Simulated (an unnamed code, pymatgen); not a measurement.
# What cell gives these lines?

Radiation: neutrons of λ = 2.41 Å. One phase. Its formula is ZnCr2.

Simulated with pymatgen: kinematic powder neutron diffraction, constant wavelength, bound coherent scattering lengths of natural elements, Lorentz factor 1/(sin² θ cos θ), nuclear scattering alone; no thermal factor. Listed are lines of intensity 1 or more between 5° and 80°.

| 2θ (°) | I |
| --- | --- |
| 34.263 | 7.4 |
| 49.237 | 34.9 |
| 64.310 | 68.8 |
| 72.190 | 18.5 |
| 72.794 | 100.0 |

Q: What are the crystal system, the lattice parameters and the possible space groups?

The lines index on tetragonal axes, where 1/d² = (h² + k²)/a² + l²/c². Least squares over the listed lines gives 1/a² = 0.029878 and 1/c² = 0.045682 Å⁻².

```
2θ (°)  1/d² obs  hkl  1/d² calc
34.263   0.05976  110    0.05976
49.237   0.11951  200    0.11951
64.310   0.19507  211    0.19507
72.190   0.23902  220    0.23902
72.794   0.24249  112    0.24249
```

Cell: a = 5.7853 Å, c = 4.6787 Å; volume 156.6 Å³.

All indices obey h+k+l=2n, so the lattice is body-centred (I). Further conditions: 0kl: l=2n (conditions on zones mark glide planes, those on rows screw axes). Absences alone leave I4cm, I-4c2 and I4/mcm; intensities must choose among them. The listed lines don't settle it: they also obey conditions that the true group lacks (for one, 00l: l=4n), since the lines that break them are weak, overlapped or out of range. Groups such as I4_1 and I4_122, each with conditions of its own, can't be excluded from this list.

In the model, 4 formula units of ZnCr2 fill the cell, 13.0 Å³ a site, density 7.19 g/cm³.

Structure used (ZnCr₂, I4/mcm (no. 140)):

| site | atom | x | y | z |
| --- | --- | --- | --- | --- |
| 4a | Zn | 0 | 0 | 1/4 |
| 8h | Cr | 0.1230 | 0.3770 | 0 |

The structure is made up (other elements in a known structure type) and was relaxed with DFT (PBE) in that symmetry; it need not be stable.

Wall times of the underlying runs (ZnCr2), all on 4 threads of Intel Xeon Platinum 8375C at 2.90GHz (Ice Lake), shared host:

| program | run | level | atoms | k-mesh | cutoff | wall time |
| --- | --- | --- | --- | --- | --- | --- |
| pymatgen | neutron powder pattern | – | – | – | – | 1.4 s |
| unnamed code | cell relaxation | PBE, spin-polarised | 6 | 7×7×7 | 420 eV | 50 s |

[Logs are printed without paths, hosts, clocks, repeated set-up lines and the standing remarks that a program may print on its own settings, such as how far it seeks lower states.]

[A formula made up here can match a known compound.]
